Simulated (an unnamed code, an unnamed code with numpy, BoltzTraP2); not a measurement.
# GaBAs2 (invented, CuAu-ordered zincblende type): Seebeck coefficient, 300 K against p-type doping, fitted and tested on a withheld row

System: GaBAs2 (invented, CuAu-ordered zincblende type), 1 B, 1 Ga and 2 As in the cell, space group P-4m2. Cell as run: a = 3.687, b = 3.687, c = 5.420 Å, angles 90.0, 90.0, 90.0°, 4 atoms. From the study “GaBAs2 (invented, CuAu-ordered zincblende type): band edges, effective masses and transport”.

Method: DFT PBE, scalar-relativistic, plane waves, PAW (unnamed code). Settings shared by all rows: cutoff 420 eV. The order of the valleys is fragile: by their volume potentials in PBE the R valley drops below the M valley at a volume change of about +4.0 %. Semilocal functionals usually give gaps that are too small, and light masses that are too light along with them. Spin–orbit coupling is left out, which can shift and split bands of the heavier elements. The structure was built on a prototype and is not known to exist; its stability against other structures was not tested.

Boltzmann transport in rigid bands with a constant relaxation time, without phonon drag. Mean of the diagonal.

Computed values, one withheld:

```
p-type doping (cm⁻³)  Seebeck coefficient, 300 K (μV/K)
            1.000e17                              646.9
            1.000e18                              449.6
            3.000e18                                  ?
            1.000e19                              253.7
            3.000e19                              167.2
            1.000e20                               89.7
            3.000e20                               45.7
            1.000e21                               27.0
```

**Question.** Choose a law, fit it, and give the withheld Seebeck coefficient, 300 K (p-type doping = 3.000e18 cm⁻³).

**Law.** For a non-degenerate semiconductor the Seebeck coefficient moves by (k/e) ln 10 = 198 μV/K for each decade of carriers, a straight line in log10 n. Only rows with |S| over 200 μV/K (a picked bound, near the onset of degeneracy) and past any maximum of |S| are used. In symbols, S = c0 + c1 log10 n, with Seebeck coefficient, 300 K in μV/K.

**Fit.** Least squares on 3 rows: the means are 18 for log10 n and 450.067 for the value; the sums about the means are Sxx = 2 and Sxy = -393.2. So c1 = Sxy/Sxx = -196.6 and c0 = 450.067 − c1 × 18 = 3988.87.

| p-type doping (cm⁻³) | log10 n | computed | fit | computed − fit |
| --- | --- | --- | --- | --- |
| 1.000e17 | 17 | 646.9 | 646.67 | 0.23 |
| 1.000e18 | 18 | 449.6 | 450.07 | -0.47 |
| 1.000e19 | 19 | 253.7 | 253.47 | 0.23 |

The slope is -197 μV/K a decade, 99 % of the non-degenerate 198.

**Prediction.** At p-type doping = 3.000e18 cm⁻³, log10 n = 18.477, so the law predicts 356.29 μV/K. The computed value is 355.4 μV/K, 0.89 below the prediction (0.3 % of it). The row lies between fitted rows, so this is an interpolation.

Measured cost of this study's runs, whether or not they are used above (unnamed code, PBE, GaBAs2, 4 atoms, cutoff 420 eV), all on 2 threads of Intel Xeon 6975P-C (Granite Rapids), shared host:

| run | k-mesh | dense mesh | runs | wall time |
| --- | --- | --- | --- | --- |
| SCF | 6×6×4 | – | 1 | 1.4 s |
| cell relaxation | 6×6×4 | – | 1 | 8.3 s |
| cell relaxation | 10×10×8 | – | 2 | 11 to 21 s each |
| SCF, dense-mesh levels and bands, from a saved state | 10×10×8 | 16×16×12 | 1 | 16 s |
| SCF and states at listed k-points, from a saved state | 10×10×8 | – | 1 | 11 s |

[Launcher and loader lines and one remark on files are left out of these logs.]

[Logs are printed without paths, hosts, clocks, repeated set-up lines and the standing remarks that a program may print on its own settings, such as how far it seeks lower states.]

[Hosts, paths, dates, database ids (printed as entryN), source tags and the programs' standing remarks are cut or masked in the printed files.]
